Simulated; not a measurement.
# Electron–phonon scattering in VMo2 in the C11b ordering, part 3 of 5

Each step names its level of theory.

So far, highest frequency, solved or plainly interpolated (cm⁻¹): step 4 (phonons: q 2×2×2, k 6×6×6) 300; step 5 (scattering mesh 8×8×8, electron occupations off) 300; step 6 (k-mesh 8×8×8, scattering mesh 12×12×12) 294.

The structure was built from a prototype and need not be the compound's stable phase.

## Step 7: Electron–phonon run, another input

Level of this step: DFT PBE, scalar-relativistic, plane waves, PAW.

A very cheap try on the fewest k-points, to see whether the input runs at all.

Contents of input.yaml:

```yaml
crystal:
  lattice:
    - [3.1035034862, 0.0, 1.6643e-06]
    - [0.0, 3.1035034862, 1.6643e-06]
    - [1.5517492495, 1.5517492495, 4.6497902327]
  atoms:
    - { symbol: V, position: [0.0, 0.0, 0.0] }
    - { symbol: Mo, position: [0.6654213745, 0.6654213745, 0.669157251] }
    - { symbol: Mo, position: [0.3345786255, 0.3345786255, 0.330842749] }
kpoints:
  mp_grid: { grid: [2, 2, 2] }
hamiltonian:
  xc: pbe
scf:
  occupations: { method: methfessel_paxton, width: 0.2 }
  max_iter: 90
output:
  eigenvalues: true
phonons:
  method: dfpt
  qmesh: [2, 2, 2]
  temperatures: { t_max: 1000, t_step: 50 }
  qpath:
    path:
      - [[0.0, 0.0, 0.0], [0.5, 0.5, 0.5], [0.5, 0.5, 0.75], [0.5, 0.0, 0.5], [0.0, 0.0, 0.0], [0.0, 0.0, 0.5], [0.44431374, 0.0, 0.72215687]]
      - [[0.55568626, 0.0, 0.27784313], [0.0, 0.0, 0.0]]
      - [[0.5, 0.5, 0.5], [0.55568626, 0.44431374, 0.5]]
      - [[0.44431374, 0.44431374, 0.94431374], [0.0, 0.0, 0.5]]
    npoints: 10
  electrical_resistivity:
    mesh: [8, 8, 8]
    temperatures: [20.0, 50.0, 77.0, 100.0, 150.0, 200.0, 300.0, 400.0, 600.0, 800.0]
  electron_occupations: "off"
```

Run with:

```bash
$ dft run input.yaml --threads 4 --pin off --max-ram 8192MiB --backend cpu --events-out ev --progress --plain --runs-dir out
```

Numbers of over 12 decimals in the logs are rounded to 6 here.

Output:

```text
[the first part of the log is left out]
  E_nonlocal   = 244.349588
  E_hartree    = 944.181960
  E_xc         = -497.777542
  E_vxc        = -623.905241  (∫ρ·V_xc dr)
  E_paw        = -7517.316517  (= ΣΔE_a)
  E_vpaw       = -488.928538  (= ΣTr[D̂ρ^β])
  E_aug_tail   = 0.000331  (compensation charges beyond the density's cutoff)
  E_ewald      = -4735.593397
  E_smearing   = -0.012824  (= −TS)
  E_closure    = -0.000000  (closes the sum)
  Σ components = -12823.941736   (vs F -12823.941736, Δ=0.00e0)
--- Band table (eV) ---
  k-point 0: bands = ["-43.9524", "-40.9067", "-40.6415", "-17.8857", "-17.7809", "-17.7809", "-15.2793", "-15.0280", "-15.0280", "-14.5318", "-14.4878", "-14.4878", "12.6883", "15.7454", "15.8343", "16.9023", "17.0302", "19.1063", "19.1063", "19.1582", "20.8664", "20.8664", "21.0337", "21.0337", "21.8100"]
  k-point 1: bands = ["-43.9514", "-40.9000", "-40.6502", "-17.8685", "-17.7853", "-17.7853", "-15.1014", "-15.0121", "-15.0121", "-14.7390", "-14.4975", "-14.4975", "14.6121", "14.7034", "14.9628", "15.3393", "18.8219", "18.8219", "19.2774", "19.5962", "19.5962", "19.9534", "19.9677", "20.2879", "22.3811"]
  k-point 2: bands = ["-43.9368", "-40.7597", "-40.7452", "-17.9285", "-17.8925", "-17.7520", "-15.3628", "-15.3410", "-14.7529", "-14.7360", "-14.5830", "-14.5331", "15.0480", "15.6637", "16.5123", "17.1935", "17.6421", "18.2729", "18.4002", "19.1041", "20.3089", "20.6929", "21.3684", "21.8387", "22.1831"]
  k-point 3: bands = ["-43.9260", "-40.7331", "-40.7193", "-17.9245", "-17.9123", "-17.8399", "-15.4226", "-15.3738", "-14.9539", "-14.7892", "-14.6515", "-14.6172", "15.0591", "16.3581", "16.5184", "17.0478", "17.6377", "17.9126", "18.2364", "19.3250", "21.3366", "21.8166", "22.0826", "22.1393", "22.6101"]
--- Phonons (Γ-DFPT): 4 representative perturbations + reference (Σ response iterations 38) ---
  ASR residual: 7.068e-5 → 0.000e0 eV/Å²; symmetrization residual: 3.621e-9 eV/Å²
  ASR residual per site (eV/Å²): 5.15e-5 7.07e-5 7.07e-5
  Γ frequencies (cm⁻¹): 0.00 0.00 0.00 173.27 221.19 221.19 272.98 279.49 279.49
--- Phonons (arbitrary-q DFPT): 4 irreducible q on the 2×2×2 mesh ---
  q = [0.0000, 0.0000, 0.0000] (star 1, of the zone-centre solve; hermiticity 5.08e-10, symmetrization 1.70e-12): -0.00 -0.00 0.00 173.27 221.19 221.19 272.98 279.49 279.49
  q = [0.0000, 0.0000, -0.5000] (star 1, 4 solved perturbations in 9 linear systems a pass and spin channel, the states on 4 of 8 k-point pairs; hermiticity 1.26e-10, symmetrization 6.32e-11): -75.41 -68.20 -68.20 83.34 83.34 86.44 167.91 167.91 216.83
  q = [0.0000, -0.5000, 0.0000] (star 4, 6 solved perturbations in 18 linear systems a pass and spin channel, the states on 6 of 8 k-point pairs; hermiticity 1.43e-8, symmetrization 5.83e-12): -124.13 -55.27 51.88 167.72 176.73 188.74 201.28 213.33 243.42
  q = [-0.5000, -0.5000, 0.0000] (star 2, 4 solved perturbations in 11 linear systems a pass and spin channel, the states on 5 of 8 k-point pairs; hermiticity 2.14e-9, symmetrization 5.43e-13): 63.89 87.46 184.43 192.86 211.43 225.53 240.97 270.39 291.82
  sum rule: each row above includes the acoustic sum rule's correction from the zone centre's row sums; it moved no ω² by more than (0.52 cm⁻¹)²
  mesh force constants: q→R imaginary residual 2.34e-17; ASR residual 7.068e-5 → 0.000e0 eV/Å²; symmetrization residual 1.421e-14 eV/Å²
  interpolated dispersion: 94 rows × 9 modes
  density of states and harmonic sums: on the 22×22×14 q-mesh, interpolated from the force constants of a 2×2×2 supercell (no non-analytic term)
  largest difference from the sums on the solved wave vectors: F 1.37e-1 eV, S 2.09e-4 and C_V 7.24e-5 eV/K
  zero-point energy: 0.087607 eV/cell   skipped modes (ω ≤ 0): 1557, of them read as no rigid motion or as one in doubt: 1554 (9.169e-1 modes/cell left out, lowest -145.36 cm⁻¹)   left out of the sums: 1.02e-1 of the cell's modes: C_V's classical limit lies that fraction below 3 k_B per atom; for a crystal, a wire or a layer, F and S can be off by more, and a phonons.interpolated_qmesh denser along its periods is the remedy for the sampling
Error: electrical resistivity: the mode of lowest frequency at the wavevector [0.0000, -0.5000, 0.2500] is imaginary, -144.68 cm⁻¹ (written negative): the force constants describe an unstable lattice; relax the structure, enlarge phonons.supercell (under dfpt, kpoints.mp_grid), or, with a block electrical_resistivity or superconductivity, name a file of force constants under which the crystal is stable (phonons.electron_phonon_force_constants)
The harmonic force constants that this run solved are whole in <dir>
```

It took 7.8 s on 4 threads of Intel Xeon 6975P-C (Granite Rapids), shared host; peak memory 0.81 GiB.

The run ended with an error.

The program's message: “electrical resistivity: the mode of lowest frequency at the wavevector [0.0000, -0.5000, 0.2500] is imaginary, -144.68 cm⁻¹ (written negative): the force constants describe an unstable lattice; relax …”

The change that led to it: q = [2, 2, 2], k = [2, 2, 2] and f = [8, 8, 8].

The input has a k mesh far too coarse; the first mend is to use a k mesh that resolves the Fermi surface, a multiple of the q mesh. Whether the lattice is stable then is a question of its own.

## Step 8: Resistivity: finite displacements, step 0.02 Å

Finite displacements in a supercell are the other road to force constants and couplings; here with the base functional.

Changes to input.yaml since step 7:

```diff
@@ -10,3 +10,3 @@
 kpoints:
-  mp_grid: { grid: [2, 2, 2] }
+  mp_grid: { grid: [6, 6, 6] }
 hamiltonian:
@@ -15,3 +15,2 @@
   occupations: { method: methfessel_paxton, width: 0.2 }
-  max_iter: 90
 output:
@@ -19,4 +18,4 @@
 phonons:
-  method: dfpt
-  qmesh: [2, 2, 2]
+  method: fd
+  supercell: [2, 2, 2]
   temperatures: { t_max: 1000, t_step: 50 }
@@ -33 +32,2 @@
   electron_occupations: "off"
+  amplitude: 0.02
```

Output:

```text
[...]
Crystal: 24 atoms, lattice volume = 358.284 Å³
Basis set: ecut = 420 eV, 7023 PW (Γ), exchange–correlation on 90×90×144 points (8 copies of the dense FFT grid, shifted against one another)
Bands: 200, of which v1, the nominal top of the filled ones, is band 164 counted from 1 (163 counted from 0)
Symmetry: 128 space group operations
k-points: 6 of 27
[...]
SCF iter   1: F=—  HF=-102598.430925 eV  |F-HF|=—  |Δ(HF+E_count)|=         —  Δρ=1.90e-7  dr2=1.47e-10  ethr=3.05e-12  ⟨swp⟩=3.0  Hψ=3022  notcnv=0
[...]
SCF iter   2: F=-102598.430925 eV  HF=-102598.430925 eV  |F-HF|=5.82e-11  |Δ(HF+E_count)|=  2.91e-11  S|Δr|=    0.00e0  Δρ=1.12e-7  dr2=5.13e-11  ethr=1.00e-12  ⟨swp⟩=3.0  Hψ=2311  notcnv=0
SCF 1 converged in 2 iterations: F = -102598.430925 eV  dr2 = 5.13e-11
[...]
Symmetry: 2 space group operations
k-points: 10 of 27 (time reversal used)
[...]
SCF iter   8: F=-102598.428726 eV  HF=-102598.428726 eV  |F-HF|=1.46e-11  |Δ(HF+E_count)|=    0.00e0  S|Δr|=    0.00e0  Δρ=4.60e-8  dr2=7.42e-12  ethr=1.00e-12  ⟨swp⟩=4.7  Hψ=5908  notcnv=0
SCF 2 converged in 8 iterations: F = -102598.428726 eV  dr2 = 7.42e-12
[...]
SCF iter   8: F=-102598.428075 eV  HF=-102598.428075 eV  |F-HF|=5.82e-11  |Δ(HF+E_count)|=  2.91e-11  S|Δr|=    0.00e0  Δρ=8.61e-8  dr2=3.38e-11  ethr=1.00e-12  ⟨swp⟩=5.8  Hψ=6602  notcnv=0
SCF 3 converged in 8 iterations: F = -102598.428075 eV  dr2 = 3.38e-11
[...]
SCF iter   6: F=-102598.427937 eV  HF=-102598.427937 eV  |F-HF|=2.91e-11  |Δ(HF+E_count)|=  5.82e-11  S|Δr|=    0.00e0  Δρ=6.19e-8  dr2=3.58e-11  ethr=1.00e-12  ⟨swp⟩=5.7  Hψ=6409  notcnv=0
SCF 4 converged in 6 iterations: F = -102598.427937 eV  dr2 = 3.58e-11
[...]
Crystal: 3 atoms, lattice volume = 44.786 Å³
Basis set: ecut = 420 eV, 891 PW (Γ), exchange–correlation on 48×48×72 points (8 copies of the dense FFT grid, shifted against one another)
Bands: 25, of which v1, the nominal top of the filled ones, is band 21 counted from 1 (20 counted from 0)
Symmetry: 16 space group operations
k-points: 30 of 216
[...]
SCF iter   1: F=—  HF=-12824.801741 eV  |F-HF|=—  |Δ(HF+E_count)|=         —  Δρ=3.89e-3  dr2=4.47e-3  ethr=1.77e-3  ⟨swp⟩=4.6  Hψ=2613  notcnv=0
[...]
SCF iter   7: F=-12824.803866 eV  HF=-12824.803866 eV  |F-HF|=3.44e-10  |Δ(HF+E_count)|=  4.86e-10  S|Δr|=    0.00e0  Δρ=1.18e-6  dr2=4.92e-10  ethr=2.44e-12  ⟨swp⟩=1.0  Hψ=1720  notcnv=0
SCF 5 converged in 7 iterations: F = -12824.803866 eV  dr2 = 4.92e-10
[...]
SCF converged after 2 iterations
[...]
Free energy (F): -102598.430925 eV
[...]
Internal energy: -102598.425057 eV  (E = F + TS)
E sigma→0 (E₀):  -102598.429458 eV
Entropy (-TS):   -0.005868 eV (-0.245 meV/atom)
Fermi energy:    19.419391 eV
[...]
--- Forces (eV/Å), atoms counted from 1 ---
  atom   1  V     -0.00000000    -0.00000000     0.00000000
  atom   2  Mo    -0.00000000    -0.00000000     0.00545211
  atom   3  Mo     0.00000000     0.00000000    -0.00545211
  atom   4  V      0.00000000    -0.00000000    -0.00000000
  atom   5  Mo    -0.00000000    -0.00000000     0.00545211
  atom   6  Mo     0.00000000     0.00000000    -0.00545211
  atom   7  V     -0.00000000    -0.00000000    -0.00000000
  atom   8  Mo    -0.00000000    -0.00000000     0.00545211
  atom   9  Mo     0.00000000     0.00000000    -0.00545211
  atom  10  V     -0.00000000    -0.00000000    -0.00000000
  atom  11  Mo    -0.00000000    -0.00000000     0.00545211
  atom  12  Mo     0.00000000     0.00000000    -0.00545211
  atom  13  V     -0.00000000     0.00000000     0.00000000
  atom  14  Mo    -0.00000000    -0.00000000     0.00545211
  atom  15  Mo     0.00000000     0.00000000    -0.00545211
  atom  16  V      0.00000000    -0.00000000     0.00000000
  atom  17  Mo    -0.00000000    -0.00000000     0.00545211
  atom  18  Mo     0.00000000     0.00000000    -0.00545211
  atom  19  V     -0.00000000    -0.00000000    -0.00000000
  atom  20  Mo    -0.00000000    -0.00000000     0.00545211
  atom  21  Mo     0.00000000     0.00000000    -0.00545211
  atom  22  V     -0.00000000    -0.00000000    -0.00000000
  atom  23  Mo    -0.00000000    -0.00000000     0.00545211
  atom  24  Mo     0.00000000     0.00000000    -0.00545211
  max |Σ_I F_I| component: 2.95e-17 eV/Å
--- Band table (eV; the first three rows and the last of 6) ---
  k-point 0: bands = [... 160 lower, 19.3020, 19.6677, 19.8120, 19.9399, 20.1802, 20.1802, 20.1802, 20.1802, ... 32 higher]
  k-point 1: bands = [... 160 lower, 19.6619, 19.6619, 19.6795, 19.6795, 19.6795, 19.6795, 19.9030, 19.9030, ... 32 higher]
  k-point 2: bands = [... 160 lower, 19.4595, 19.4595, 19.4687, 19.6293, 19.9776, 19.9776, 19.9794, 20.0218, ... 32 higher]
  k-point 5: bands = [... 160 lower, 18.5601, 18.8619, 19.0938, 19.0938, 19.0938, 19.0938, 19.2371, 19.9531, ... 32 higher]
--- Phonons: 3 displaced members + reference (amplitude 0.02 Å, Σ member SCF iterations 22) ---
  symmetry images taken by strict's conditions (phonons.symmetry_images: auto; settled by the scattering of the electrons by the phonons, which is asked for)
  ASR residual: 2.003e-4 → 0.000e0 eV/Å²; symmetrization residual: 1.931e-4 eV/Å²
  largest component of a force at the reference: 5.5e-3 eV/Å
  ASR residual per site (eV/Å²): 2.00e-4 6.67e-5 6.67e-5
  Γ frequencies (cm⁻¹): 0.00 0.00 0.00 198.62 198.62 211.34 211.34 265.74 300.31
[...]
--- Electrical resistivity: potentials and phonons of a 2×2×2 supercell ---
[...]
at the Fermi level of each mesh (of a tensor a third of its trace):
[...]
8×8×8                     0.7981              7.1719    0.2422    0.2415          24.199
          4×4×4                     0.8376              5.4821    0.2519    0.2588          25.167
  resistivity on the deck's mesh, µΩ·cm:
[...]
20.00     1.1313e-3              no     1.1114e-3     1.1114e-3     1.1712e-3       4.2836e-3         2.1233e-3
     50.00     7.9369e-2              no     7.9946e-2     7.9946e-2     7.8214e-2       1.2959e-1         8.9902e-2
     77.00     3.8171e-1              no     3.7974e-1     3.7974e-1     3.8564e-1       5.0032e-1         4.1007e-1
    100.00     7.9425e-1              no     7.8493e-1     7.8493e-1     8.1288e-1       9.4759e-1         8.4212e-1
    150.00      1.8716e0              no      1.8369e0      1.8369e0      1.9410e0        2.0400e0          1.9640e0
    200.00      2.9602e0              no      2.8970e0      2.8970e0      3.0865e0        3.1366e0          3.0954e0
    300.00      5.0252e0              no      4.9067e0      4.9067e0      5.2622e0        5.2517e0          5.2424e0
    400.00      7.0087e0              no      6.8372e0      6.8372e0      7.3518e0        7.3057e0          7.3058e0
    600.00      1.0913e1              no      1.0637e1      1.0637e1      1.1465e1        1.1367e1          1.1372e1
    800.00      1.4839e1              no      1.4454e1      1.4454e1      1.5609e1        1.5464e1          1.5464e1
[...]
vibrations of 8 cells: unjudged by the run; compare a larger repeat
[...]
```

It took 65 s on 4 threads; peak memory 2 GiB.

Numbers from this step:

```
zero point energy                                 : 0.1179 eV/cell
highest frequency, solved or plainly interpolated : 300.3 cm⁻¹
Debye temperature (second moment)                 : 403 K
resistivity at 300 K                              : 5.025 μΩ cm, mean of the axes
coupling constant λ                               : 0.2422
density of states at the Fermi level              : 0.7981 states/eV a spin and cell
log mean phonon energy ħω_log                     : 24.2 meV
transport coupling constant λ_tr                  : 0.2419, 0.2419, 0.2408 (xx, yy, zz)
Drude plasma energy                               : 7.27, 7.27, 6.972 eV (xx, yy, zz)
resistivity times mean free path                  : 7.446, 7.446, 7.628 × 10⁻¹⁶ Ω m² (xx, yy, zz)
second-moment phonon energy ħω₂                   : 26.58 meV, from the broadened α²F curve
```

Phonon-limited, linearised Boltzmann equation on a 8x8x8 mesh. Resistivity against temperature; values in μΩ cm:

```
temperature (K)  along x  along z
             20  0.00111  0.00117
             50   0.0799   0.0782
             77    0.380    0.386
            100    0.785    0.813
            150     1.84     1.94
            200     2.90     3.09
            300     4.91     5.26
            400     6.84     7.35
            600     10.6     11.5
            800     14.4     15.6
```

By its own test the run is not converged in the mesh. λ = 0.242 and 5.03 μΩ cm at 300 K, against 0.242 and 5.03 in the run with q 2×2×2, k 6×6×6, scattering 8×8×8 (+0.0 % and +0.0 %).

## Step 9: Relaxing tightly for phonons (PBE+D3(BJ), PAW)

The cell is relaxed again with the dispersion correction; in a dense metal this tests the correction and need not improve the cell.

This step: DFT PBE+D3(BJ), scalar-relativistic, plane waves, PAW.

Contents of input.yaml:

```yaml
crystal:
  lattice:
    - [3.1034014897, 0.0, 1.6643e-06]
    - [0.0, 3.1034014897, 1.6643e-06]
    - [1.5516982511, 1.5516982511, 4.6501040346]
  atoms:
    - { symbol: V, position: [0.0, 0.0, 0.0] }
    - { symbol: Mo, position: [0.6654219511, 0.6654219511, 0.6691560977] }
    - { symbol: Mo, position: [0.3345780489, 0.3345780489, 0.3308439023] }
kpoints:
  mp_grid: { grid: [10, 10, 10] }
hamiltonian:
  xc: pbe
  dispersion: d3bj
scf:
  occupations: { method: methfessel_paxton, width: 0.2 }
output:
  forces: true
  stress: true
  eigenvalues: true
relax:
  adjacent_minimum: "off"
  f_tol: 0.001
  max_steps: 60
  cell: { stress_tol: 0.01 }
```

Output:

```text
[the first part of the log is left out]
  E_paw        = -7515.349767  (= ΣΔE_a)
  E_vpaw       = -485.729834  (= ΣTr[D̂ρ^β])
  E_aug_tail   = 0.000343  (compensation charges beyond the density's cutoff)
  E_ewald      = -4788.351326
  E_disp       = -2.171176  (pairwise vdW)
  E_smearing   = 0.002572  (= −TS)
  E_closure    = 0.000000  (closes the sum)
  Σ components = -12826.957359   (vs F -12826.957359, Δ=0.00e0)
--- Forces (eV/Å), atoms counted from 1 ---
  atom   1  V     -0.00000000    -0.00000000     0.00000000
  atom   2  Mo     0.00000000     0.00000000    -0.00002686
  atom   3  Mo    -0.00000000    -0.00000000     0.00002686
  max |Σ_I F_I| component: 6.78e-21 eV/Å
--- Stress (GPa, compression-positive) ---
        0.005731      -0.000000      -0.000000
       -0.000000       0.005731      -0.000000
       -0.000000      -0.000000       0.006733
  P = ⅓ Tr σ = 0.0061 GPa (0.061 kbar)
--- Band table (eV; the first three rows and the last of 102) ---
[...]
--- Relaxed structure (6 steps of the walk, 5 accepted, 1 SCFs on fresh bases) ---
[...]
cell:  # Å, volume = 43.3234 Å³
    - [3.069094, -4.4132925915482645e-13, 1.6458951321868126e-6]
    - [-4.4132925915249435e-13, 3.069094, 1.6458951321824644e-6]
    - [1.534544, 1.534544, 4.599415]
  atoms:
    - { symbol: V, position: [0, 0, -1.0880642479140465e-19] }
    - { symbol: Mo, position: [0.664996, 0.664996, 0.670008] }
    - { symbol: Mo, position: [0.335004, 0.335004, 0.329992] }
```

Wall time 7.4 s (4 threads); peak memory 0.55 GiB; 26 s of CPU time.

Relaxation path:

```
step  energy less that of the first step (eV)  largest force component (eV/Å)  pressure (GPa)  volume (Å³)
   1                                   0.0000                          0.0013           -7.85        44.79
   2                                   0.0354                          0.3425           12.65        41.44
   3                                  -0.0372                          0.0160           -0.59        43.43
   4                                  -0.0374                          0.0029            0.04        43.32
   5                                  -0.0374                          0.0001            0.01        43.32
   6                                  -0.0374                          0.0000            0.00        43.32
   7                                  -0.0369                          0.0000            0.01        43.32
```

The log counts 1 steps on a newly chosen plane-wave basis, not all of them marked here; energy and pressure can jump at such steps. Relaxation step 2 was tried and not accepted.

```
conventional cell, symmetrised  before  after  change
                         a (Å)   3.103  3.069  -1.1 %
                         b (Å)   3.103  3.069  -1.1 %
                         c (Å)   9.300  9.199  -1.1 %
              volume (Å³/atom)   14.93  14.44  -3.3 %
```

Final coordinates:

```xyz
3
Lattice="3.0691 0.0000 0.0000 0.0000 3.0691 0.0000 1.5345 1.5345 4.5994" Properties=species:S:1:pos:R:3 pbc="T T T"
V     0.0000    0.0000    0.0000
Mo    3.0691    3.0691    3.0816
Mo    1.5345    1.5345    1.5178
```

Numbers from this step:

- pressure: 0.006065 GPa
- volume per atom: 14.44 Å³

The largest force is now 2.7e-5 eV/Å and the largest stress component 0.0067 GPa, small enough for phonons.

(Part 3 of 5 ends here.)

[Logs are printed without paths, hosts, clocks, repeated set-up lines and the standing remarks that a program may print on its own settings, such as how far it seeks lower states.]

[Hosts, paths, dates, database ids (printed as entryN), source tags and the programs' standing remarks are cut or masked in the printed files.]
